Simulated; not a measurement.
## Na wire along [110], 3 atoms a period: bands by functional and under strain

Wanted: the relaxed geometry and the bands of the Na wire along [110], 3 atoms a period.

Program: an electronic-structure code. Level of theory: DFT PBE, plane waves, PAW; relaxation of a wire's period, in the first sound run; inputs show where later runs differ. Results are calculated unless marked as measured.

### Step 1. The starting structure

The cell holds 3 atoms: 3 Na. Its edges and angles: a = 11.000 Å, b = 6.800 Å, c = 5.940 Å, α = 90.0°, β = 90.0°, γ = 90.0°. Vacuum lies along a and b. The structure's axis is c.

### Step 2. Relaxing the period

Band widths follow the bond lengths, so the wire is relaxed first. The atoms and the third cell vector are free; the box across stays fixed as vacuum. A Fermi-Dirac smearing is set since the result may be a metal. The pressure printed is a third of the stress's trace over the whole box, vacuum included; only the stress along the axis is relaxed.

The input, input.yaml:

```yaml
crystal:
  lattice:
    - [11.0, 0.0, 0.0]
    - [0.0, 6.8, 0.0]
    - [0.0, 0.0, 5.939696962]
  atoms:
    - { symbol: Na, position: [0.5, 0.5, 0.0] }
    - { symbol: Na, position: [0.309090909, 0.5, 0.5] }
    - { symbol: Na, position: [0.690909091, 0.5, 0.5] }
kpoints:
  mp_grid: { grid: [1, 1, 14] }
scf:
  occupations: { method: fermi_dirac, width: 0.05 }
hamiltonian:
  xc: pbe
relax:
  cell: { fix: [a, b, alpha, beta, gamma] }
  max_steps: 60
```

The run is started by

```console
dft run input.yaml --threads 8 --pin off --max-ram 16384MiB --backend cpu --events-out ev --progress --plain --runs-dir out
```

Numbers of over 12 decimals in the logs are rounded to 6 here.

Log:

```text
Engine: dft, x86_64-unknown-linux-gnu
Pseudopotentials: kind: paw
Pseudopotential: Na, paw, valence charge 9, recommended cutoff 420 eV (normal), Na.paw
Functional definition: PBE
  parameter kappa = 0.804
  parameter beta = 0.066725
  exchange = pbe_x(kappa = kappa, mu = beta*pi^2/3)
  correlation = pbe_c(beta = beta)
Crystal: 3 atoms, lattice volume = 444.289 Å³
Basis set: ecut = 420 eV, 8665 PW (Γ), exchange–correlation on 150×96×80 points (8 copies of the dense FFT grid, shifted against one another)
Bands: 18, of which v1, the nominal top of the filled ones, is band 14 counted from 1 (13 counted from 0)
Symmetry: 8 space group operations
Space group: Pmmm (ITA 47), of the structure as read, at distance tolerance 7.6e-5 Å
k-points: 8 of 14
Non-local potential: Na, projectors of the file, l = 0: 3, l = 1: 2, l = 2: 1
PAW form: soft (Blöchl's): semilocal exchange-correlation on the pseudo side does not see the compensation charge
PAW one-centre angular grid: Na, 110 points (default); XC on 64 Gauss nodes
Initial density: superposition of atomic densities (neutral atoms: chi_scale 0, normalization atom), corrected by the library's trained network
Initial wavefunctions: pseudopotential atomic-orbital guess
Functional: x = pbe(κ = 0.804, μ = 0.219515), c = pbe(β = 0.066725)
SCF iter   1: F=—  HF=-4457.979545 eV  |F-HF|=—  |Δ(HF+E_count)|=         —  Δρ=2.33e-3  dr2=2.84e-1  ethr=1.77e-3  ⟨swp⟩=6.6  Hψ=744  notcnv=0
preconditioner: auto → LDOS  [metal: Δε(μ)=0.082 eV  Ē_g=2.282 eV  σ=0.050 eV  W_gap=0.36  n_scr=36 (ndim 8)  ℏωp=3.1 eV  f_vac=0.521  D(μ)=4.26/eV (n_scr^D=16)  β→1.0]
SCF iter   2: F=—  HF=-4457.912775 eV  |F-HF|=—  |Δ(HF+E_count)|=   6.68e-2  Δρ=8.17e-4  dr2=1.21e-2  ethr=1.05e-3  ⟨swp⟩=3.0  Hψ=260  notcnv=0
SCF iter   3: F=—  HF=-4457.922731 eV  |F-HF|=—  |Δ(HF+E_count)|=   9.96e-3  Δρ=3.55e-4  dr2=4.72e-3  ethr=4.50e-5  ⟨swp⟩=2.4  Hψ=197  notcnv=0
SCF iter   4: F=—  HF=-4457.923302 eV  |F-HF|=—  |Δ(HF+E_count)|=   5.71e-4  Δρ=2.00e-4  dr2=3.64e-4  ethr=1.75e-5  ⟨swp⟩=2.0  Hψ=187  notcnv=0
SCF iter   5: F=—  HF=-4457.923510 eV  |F-HF|=—  |Δ(HF+E_count)|=   2.09e-4  Δρ=1.68e-4  dr2=9.05e-5  ethr=1.35e-6  ⟨swp⟩=2.0  Hψ=241  notcnv=0
SCF iter   6: F=—  HF=-4457.923480 eV  |F-HF|=—  |Δ(HF+E_count)|=   3.01e-5  Δρ=2.09e-5  dr2=5.64e-6  ethr=3.35e-7  ⟨swp⟩=2.0  Hψ=238  notcnv=0
SCF iter   7: F=—  HF=-4457.923485 eV  |F-HF|=—  |Δ(HF+E_count)|=   4.67e-6  Δρ=4.02e-6  dr2=2.09e-7  ethr=2.09e-8  ⟨swp⟩=2.0  Hψ=184  notcnv=0
SCF iter   8: F=-4457.923485 eV  HF=-4457.923485 eV  |F-HF|=1.61e-8  |Δ(HF+E_count)|=   2.97e-7  Δρ=9.92e-7  dr2=1.58e-8  ethr=3.70e-10  ⟨swp⟩=5.0  Hψ=422  notcnv=0
SCF 1 converged in 8 iterations: F = -4457.923485 eV  dr2 = 1.58e-8
  greatest PAW one-centre occupation: 0.999 electrons in one spin orbital (limit 2), on the Na atom at site 0 (counted from 0), in its partial waves of l = 0
relax step   1: F+E_penalty+E_count = -4457.92348508 eV  Δ(F+E_penalty+E_count) = +0.000e0 eV  max|allowed force component| = 1.581e-1 eV/Å  Δτ_max = 0.0000 Å  P = -0.386 GPa  Ω = 444.289 Å³  fix = [a, b, alpha, beta, gamma]  reactions: a -0.173, b -0.727 GPa  (8 SCF iters, dr2 threshold 1.00e-7 eV, accepted)
Crystal: 3 atoms, lattice volume = 443.151 Å³
Basis set: ecut = 420 eV, 8645 PW (Γ), exchange–correlation on 150×96×80 points (8 copies of the dense FFT grid, shifted against one another)
Initial density: handed on by an earlier stage of this run
Initial wavefunctions: those handed on with the density
iter 1 solved again at ethr=5.28e-7 eV; its pass at ethr=3.10e-3 eV (dr2=1.43e-4 eV) is discarded
SCF iter   1: F=—  HF=-4457.933343 eV  |F-HF|=—  |Δ(HF+E_count)|=         —  Δρ=9.42e-5  dr2=1.66e-4  ethr=5.28e-7  ⟨swp⟩=2.8  Hψ=911  notcnv=0
preconditioner: auto → LDOS  [metal: Δε(μ)=0.106 eV  Ē_g=2.357 eV  σ=0.050 eV  W_gap=0.46  n_scr=36 (ndim 8)  ℏωp=3.1 eV  f_vac=0.465  D(μ)=3.78/eV (n_scr^D=16)  β→1.0]
SCF iter   2: F=—  HF=-4457.933330 eV  |F-HF|=—  |Δ(HF+E_count)|=   1.30e-5  Δρ=2.60e-5  dr2=7.38e-6  ethr=5.28e-7  ⟨swp⟩=2.0  Hψ=158  notcnv=0
SCF iter   3: F=—  HF=-4457.933341 eV  |F-HF|=—  |Δ(HF+E_count)|=   1.05e-5  Δρ=1.40e-5  dr2=2.15e-6  ethr=2.73e-8  ⟨swp⟩=2.0  Hψ=185  notcnv=0
SCF iter   4: F=—  HF=-4457.933341 eV  |F-HF|=—  |Δ(HF+E_count)|=   7.50e-7  Δρ=9.77e-6  dr2=3.03e-7  ethr=7.95e-9  ⟨swp⟩=2.0  Hψ=241  notcnv=0
SCF iter   5: F=-4457.933341 eV  HF=-4457.933341 eV  |F-HF|=9.31e-9  |Δ(HF+E_count)|=   1.83e-8  Δρ=2.00e-6  dr2=4.34e-8  ethr=1.11e-9  ⟨swp⟩=4.0  Hψ=420  notcnv=0
SCF 2 converged in 5 iterations: F = -4457.933341 eV  dr2 = 4.34e-8
relax step   2: F+E_penalty+E_count = -4457.93334130 eV  Δ(F+E_penalty+E_count) = -9.856e-3 eV  max|allowed force component| = 1.488e-1 eV/Å  Δτ_max = 0.0264 Å  P = -0.372 GPa  Ω = 443.151 Å³  energy of the carried Pulay correction = +4.638e-6 eV  fix = [a, b, alpha, beta, gamma]  reactions: a -0.157, b -0.726 GPa  (5 SCF iters, dr2 threshold 3.00e-7 eV, accepted)
Crystal: 3 atoms, lattice volume = 437.668 Å³
Basis set: ecut = 420 eV, 8569 PW (Γ), exchange–correlation on 150×96×80 points (8 copies of the dense FFT grid, shifted against one another)
iter 1 solved again at ethr=1.61e-5 eV; its pass at ethr=3.10e-3 eV (dr2=4.36e-3 eV) is discarded
SCF iter   1: F=—  HF=-4457.978281 eV  |F-HF|=—  |Δ(HF+E_count)|=         —  Δρ=6.45e-4  dr2=5.52e-3  ethr=1.61e-5  ⟨swp⟩=1.8  Hψ=951  notcnv=0
preconditioner: auto → LDOS  [metal: Δε(μ)=0.110 eV  Ē_g=2.454 eV  σ=0.050 eV  W_gap=0.43  n_scr=38 (ndim 8)  ℏωp=3.1 eV  f_vac=0.483  D(μ)=3.58/eV (n_scr^D=16)  β→1.0]
SCF iter   2: F=—  HF=-4457.978325 eV  |F-HF|=—  |Δ(HF+E_count)|=   4.32e-5  Δρ=1.67e-4  dr2=2.51e-4  ethr=1.61e-5  ⟨swp⟩=2.0  Hψ=176  notcnv=0
SCF iter   3: F=—  HF=-4457.978728 eV  |F-HF|=—  |Δ(HF+E_count)|=   4.04e-4  Δρ=8.46e-5  dr2=5.49e-5  ethr=9.30e-7  ⟨swp⟩=3.0  Hψ=278  notcnv=0
SCF iter   4: F=—  HF=-4457.978770 eV  |F-HF|=—  |Δ(HF+E_count)|=   4.12e-5  Δρ=5.70e-5  dr2=1.01e-5  ethr=2.03e-7  ⟨swp⟩=2.0  Hψ=257  notcnv=0
SCF iter   5: F=—  HF=-4457.978772 eV  |F-HF|=—  |Δ(HF+E_count)|=   2.40e-6  Δρ=1.03e-5  dr2=1.11e-6  ethr=3.73e-8  ⟨swp⟩=2.0  Hψ=257  notcnv=0
SCF iter   6: F=-4457.978773 eV  HF=-4457.978773 eV  |F-HF|=7.28e-8  |Δ(HF+E_count)|=   6.90e-7  Δρ=2.51e-6  dr2=8.60e-8  ethr=1.11e-9  ⟨swp⟩=5.0  Hψ=489  notcnv=0
SCF 3 converged in 6 iterations: F = -4457.978773 eV  dr2 = 8.60e-8
relax step   3: F+E_penalty+E_count = -4457.97877281 eV  Δ(F+E_penalty+E_count) = -4.543e-2 eV  max|allowed force component| = 4.678e-2 eV/Å  Δτ_max = 0.1950 Å  P = -0.251 GPa  Ω = 437.668 Å³  energy of the carried Pulay correction = +2.715e-5 eV  fix = [a, b, alpha, beta, gamma]  reactions: a +0.000, b -0.719 GPa  (6 SCF iters, dr2 threshold 3.00e-7 eV, accepted)
[... from here on, the SCF cycles and remarks between the steps are left out ...]
relax step   4: F+E_penalty+E_count = -4457.98126469 eV  Δ(F+E_penalty+E_count) = -2.492e-3 eV  max|allowed force component| = 2.204e-2 eV/Å  Δτ_max = 0.0929 Å  P = -0.183 GPa  Ω = 437.308 Å³  energy of the carried Pulay correction = +2.863e-5 eV  fix = [a, b, alpha, beta, gamma]  reactions: a +0.088, b -0.713 GPa  (6 SCF iters, dr2 threshold 1.37e-7 eV, accepted)
relax step   5: F+E_penalty+E_count = -4457.98219154 eV  Δ(F+E_penalty+E_count) = -9.269e-4 eV  max|allowed force component| = 2.230e-3 eV/Å  Δτ_max = 0.0244 Å  P = -0.207 GPa  Ω = 438.651 Å³  energy of the carried Pulay correction = +2.309e-5 eV  fix = [a, b, alpha, beta, gamma]  reactions: a +0.057, b -0.713 GPa  (6 SCF iters, dr2 threshold 3.04e-8 eV, accepted)
relax step   6: F+E_penalty+E_count = -4457.98252578 eV  Δ(F+E_penalty+E_count) = -3.342e-4 eV  max|allowed force component| = 5.379e-3 eV/Å  Δτ_max = 0.0036 Å  P = -0.209 GPa  Ω = 440.152 Å³  energy of the carried Pulay correction = +1.691e-5 eV  fix = [a, b, alpha, beta, gamma]  reactions: a +0.051, b -0.711 GPa  (7 SCF iters, accepted)
relax step   7: F+E_penalty+E_count = -4457.99143951 eV  Δ(F+E_penalty+E_count) = -8.914e-3 eV  max|allowed force component| = 3.074e-2 eV/Å  Δτ_max = 0.0869 Å  P = -0.216 GPa  Ω = 461.948 Å³  energy of the carried Pulay correction = -7.046e-5 eV  fix = [a, b, alpha, beta, gamma]  reactions: a -0.021, b -0.678 GPa  (11 SCF iters, accepted)
relax step   8: F+E_penalty+E_count = -4457.99630978 eV  Δ(F+E_penalty+E_count) = -4.870e-3 eV  max|allowed force component| = 4.321e-2 eV/Å  Δτ_max = 0.1109 Å  P = -0.205 GPa  Ω = 483.627 Å³  energy of the carried Pulay correction = -1.533e-4 eV  fix = [a, b, alpha, beta, gamma]  reactions: a +0.040, b -0.648 GPa  (7 SCF iters, dr2 threshold 5.90e-8 eV, accepted)
relax step   9: F+E_penalty+E_count = -4457.99691599 eV  Δ(F+E_penalty+E_count) = -6.062e-4 eV  max|allowed force component| = 3.575e-2 eV/Å  Δτ_max = 0.0634 Å  P = -0.242 GPa  Ω = 480.574 Å³  energy of the carried Pulay correction = -1.419e-4 eV  fix = [a, b, alpha, beta, gamma]  reactions: a -0.044, b -0.655 GPa  (6 SCF iters, dr2 threshold 1.17e-7 eV, accepted)
relax step  10: F+E_penalty+E_count = -4457.99797033 eV  Δ(F+E_penalty+E_count) = -1.054e-3 eV  max|allowed force component| = 3.019e-3 eV/Å  Δτ_max = 0.0288 Å  P = -0.218 GPa  Ω = 479.504 Å³  energy of the carried Pulay correction = -1.378e-4 eV  fix = [a, b, alpha, beta, gamma]  reactions: a -0.001, b -0.654 GPa  (5 SCF iters, dr2 threshold 7.99e-8 eV, accepted)
Basis set: ecut = 420 eV, 9415 PW (Γ), exchange–correlation on 150×96×90 points (8 copies of the dense FFT grid, shifted against one another)
Initial wavefunctions: pseudopotential atomic-orbital guess (no wavefunctions were taken with the density)
iter 1 solved again at ethr=2.10e-6 eV; its pass at ethr=3.10e-3 eV (dr2=5.67e-4 eV) is discarded
SCF iter   1: F=—  HF=-4457.969952 eV  |F-HF|=—  |Δ(HF+E_count)|=         —  Δρ=2.25e-4  dr2=3.85e-4  ethr=2.10e-6  ⟨swp⟩=3.0  Hψ=1049  notcnv=0
preconditioner: auto → LDOS  [metal: Δε(μ)=0.018 eV  Ē_g=2.414 eV  σ=0.050 eV  W_gap=0.09  n_scr=36 (ndim 8)  ℏωp=2.9 eV  f_vac=0.506  D(μ)=3.83/eV (n_scr^D=16)  β→1.0]
SCF iter   2: F=—  HF=-4457.998375 eV  |F-HF|=—  |Δ(HF+E_count)|=   2.84e-2  Δρ=3.97e-5  dr2=1.55e-4  ethr=1.43e-6  ⟨swp⟩=3.1  Hψ=213  notcnv=0
SCF iter   3: F=—  HF=-4457.997732 eV  |F-HF|=—  |Δ(HF+E_count)|=   6.43e-4  Δρ=2.60e-5  dr2=3.88e-5  ethr=5.73e-7  ⟨swp⟩=2.0  Hψ=178  notcnv=0
SCF iter   4: F=—  HF=-4457.998116 eV  |F-HF|=—  |Δ(HF+E_count)|=   3.84e-4  Δρ=1.71e-5  dr2=2.13e-5  ethr=1.44e-7  ⟨swp⟩=2.0  Hψ=174  notcnv=0
SCF iter   5: F=—  HF=-4457.998353 eV  |F-HF|=—  |Δ(HF+E_count)|=   2.36e-4  Δρ=8.85e-6  dr2=6.74e-6  ethr=7.87e-8  ⟨swp⟩=2.2  Hψ=176  notcnv=0
SCF iter   6: F=—  HF=-4457.998376 eV  |F-HF|=—  |Δ(HF+E_count)|=   2.33e-5  Δρ=4.09e-6  dr2=9.86e-7  ethr=2.49e-8  ⟨swp⟩=2.0  Hψ=162  notcnv=0
SCF iter   7: F=—  HF=-4457.998341 eV  |F-HF|=—  |Δ(HF+E_count)|=   3.49e-5  Δρ=2.63e-6  dr2=4.90e-7  ethr=3.65e-9  ⟨swp⟩=2.0  Hψ=158  notcnv=0
SCF iter   8: F=—  HF=-4457.998343 eV  |F-HF|=—  |Δ(HF+E_count)|=   2.39e-6  Δρ=1.44e-6  dr2=1.35e-7  ethr=1.82e-9  ⟨swp⟩=2.0  Hψ=158  notcnv=0
SCF iter   9: F=—  HF=-4457.998345 eV  |F-HF|=—  |Δ(HF+E_count)|=   1.79e-6  Δρ=2.34e-7  dr2=8.37e-10  ethr=5.00e-10  ⟨swp⟩=2.0  Hψ=162  notcnv=0
SCF iter  10: F=—  HF=-4457.998345 eV  |F-HF|=—  |Δ(HF+E_count)|=   6.11e-8  Δρ=6.18e-8  dr2=9.56e-11  ethr=3.10e-12  ⟨swp⟩=2.1  Hψ=244  notcnv=0
SCF iter  11: F=-4457.998345 eV  HF=-4457.998345 eV  |F-HF|=1.09e-11  |Δ(HF+E_count)|=  1.95e-10  Δρ=1.87e-8  dr2=6.87e-12  ethr=1.00e-12  ⟨swp⟩=6.1  Hψ=543  notcnv=0
SCF 11 converged in 11 iterations: F = -4457.998345 eV  dr2 = 6.87e-12
relax step  11: F+E_penalty+E_count = -4457.99834528 eV  Δ(F+E_penalty+E_count) = -3.750e-4 eV  max|allowed force component| = 2.988e-3 eV/Å  Δτ_max = 0.0000 Å  P = -0.215 GPa  Ω = 479.504 Å³  fix = [a, b, alpha, beta, gamma]  reactions: a -0.000, b -0.654 GPa  stress off target by 7.53e-3 GPa on what of the cell is left free  SCF on the basis re-selected at this cell (its energy is not comparable with the rows above)  (11 SCF iters)
basis re-selected at this cell: Δ(F+E_penalty+E_count) = -3.750e-4 eV, ΔP = +0.002 GPa vs the last step (what re-selecting the basis moved, of the pressure what is left beyond the Pulay correction that the steps carried, after the strain that the cell walked since its last selection, with what the two solves' SCF thresholds leave and, on support functions, any second-order correction that the steps lacked; it is no measure of the basis error at this ecutwfc). The dense FFT grid was sized anew with the basis: this SCF ran on 75×48×45 points, the steps before it on 75×48×40, so part of this shift can come from that change (see relax.cell in the input reference). [rest of the remark cut]
SCF converged after 11 iterations
Free energy (F): -4457.998345 eV
Harris-Foulkes:  -4457.998345 eV  (|F-HF|=1.09e-11)
Internal energy: -4457.968287 eV  (E = F + TS)
E sigma→0 (E₀):  -4457.983316 eV
Entropy (-TS):   -0.030058 eV (-10.019 meV/atom)
Fermi energy:    -1.360516 eV
--- Per-component energies (eV) ---
  E_band       = -825.323452
  E_kinetic    = 358.623074
  E_local      = -6210.450243  (includes V_loc(G=0)·N_el)
  E_nonlocal   = 345.083956
  E_hartree    = 2473.279648
  E_xc         = -112.909975
  E_vxc        = -144.988186  (∫ρ·V_xc dr)
  E_paw        = -789.612871  (= ΣΔE_a)
  E_vpaw       = -120.151316  (= ΣTr[D̂ρ^β])
  E_aug_tail   = -0.000093  (compensation charges beyond the density's cutoff)
  E_ewald      = -521.981783
  E_smearing   = -0.030058  (= −TS)
  E_closure    = -0.000000  (closes the sum)
  Σ components = -4457.998345   (vs F -4457.998345, Δ=0.00e0)
--- Forces (eV/Å), atoms counted from 1 ---
  atom   1  Na     0.00000000     0.00000000     0.00000000
  atom   2  Na    -0.00298756     0.00000000     0.00000000
  atom   3  Na     0.00298756     0.00000000     0.00000000
  max |Σ_I F_I| component: 0.00e0 eV/Å
--- Stress (GPa, compression-positive) ---
       -0.000218       0.000000       0.000000
        0.000000      -0.653675       0.000000
        0.000000       0.000000       0.007530
  P = ⅓ Tr σ = -0.2155 GPa (-2.155 kbar)
--- Relaxed structure (10 steps of the walk, 10 accepted, 1 SCFs on fresh bases) ---
  F+E_penalty+E_count = -4457.99834528 eV   max|allowed force component| = 2.988e-3 eV/Å   (the final SCF, on the basis selected at the relaxed cell)
  cell:  # Å, volume = 479.5042 Å³
    - [11.0, 0.0, 0.0]
    - [0.0, 6.8, 0.0]
    - [0.0, 0.0, 6.410484]
  atoms:
    - { symbol: Na, position: [0.5, 0.5, 0.0] }
    - { symbol: Na, position: [0.350613, 0.5, 0.5] }
    - { symbol: Na, position: [0.649387, 0.5, 0.5] }
```

Elapsed: 8 s, on 8 threads of Intel Xeon Platinum 8488C (Sapphire Rapids), shared host; peak memory 0.76 GiB; 41 s of CPU time.

Step by step:

| step | energy less that of the first step (eV) | largest force component (eV/Å) | pressure (GPa) | volume (Å³) |
| --- | --- | --- | --- | --- |
| 1 | 0.0000 | 0.1581 | -0.39 | 444.29 |
| 2 | -0.0099 | 0.1488 | -0.37 | 443.15 |
| 3 | -0.0553 | 0.0468 | -0.25 | 437.67 |
| 4 | -0.0578 | 0.0220 | -0.18 | 437.31 |
| 5 | -0.0587 | 0.0022 | -0.21 | 438.65 |
| 6 | -0.0590 | 0.0054 | -0.21 | 440.15 |
| 7 | -0.0680 | 0.0307 | -0.22 | 461.95 |
| 8 | -0.0728 | 0.0432 | -0.21 | 483.63 |
| 9 | -0.0734 | 0.0358 | -0.24 | 480.57 |
| 10 | -0.0745 | 0.0030 | -0.22 | 479.50 |
| 11* | -0.0749 | 0.0030 | -0.22 | 479.50 |

Relaxation steps marked * repeat the geometry before them on a plane-wave basis chosen anew for their cell, so energy and pressure can jump there.

Forces are held to the 8 operations that the run works with; a distortion that breaks them can't arise in this run.

| cell as run | before | after | change |
| --- | --- | --- | --- |
| c (Å) | 5.940 | 6.410 | +7.9 % |

The atoms that moved most (Å, along periodic axes as changes of fractional coordinates times the final cell, across vacuum about the mean position):

| atom | dx | dy | dz | length |
| --- | --- | --- | --- | --- |
| Na2 | 0.457 | 0.000 | 0.000 | 0.457 |
| Na3 | -0.457 | 0.000 | 0.000 | 0.457 |

The relaxed structure:

```xyz
3
Lattice="11.0000 0.0000 0.0000 0.0000 6.8000 0.0000 0.0000 0.0000 6.4105" Properties=species:S:1:pos:R:3
Na    5.5000    3.4000    0.0000
Na    3.8567    3.4000    3.2052
Na    7.1433    3.4000    3.2052
```

This step gave:

```
energy at zero smearing    : -4457.9833 eV
cell length along the wire : 6.410 Å
```

The cell's length comes to 6.410 Å with spin left out.

(Part 1 of 3 ends here.)

[Logs are printed without paths, hosts, clocks, repeated set-up lines and the standing remarks that a program may print on its own settings, such as how far it seeks lower states.]

[Hosts, paths, dates, database ids (printed as entryN), source tags and the programs' standing remarks are cut or masked in the printed files.]
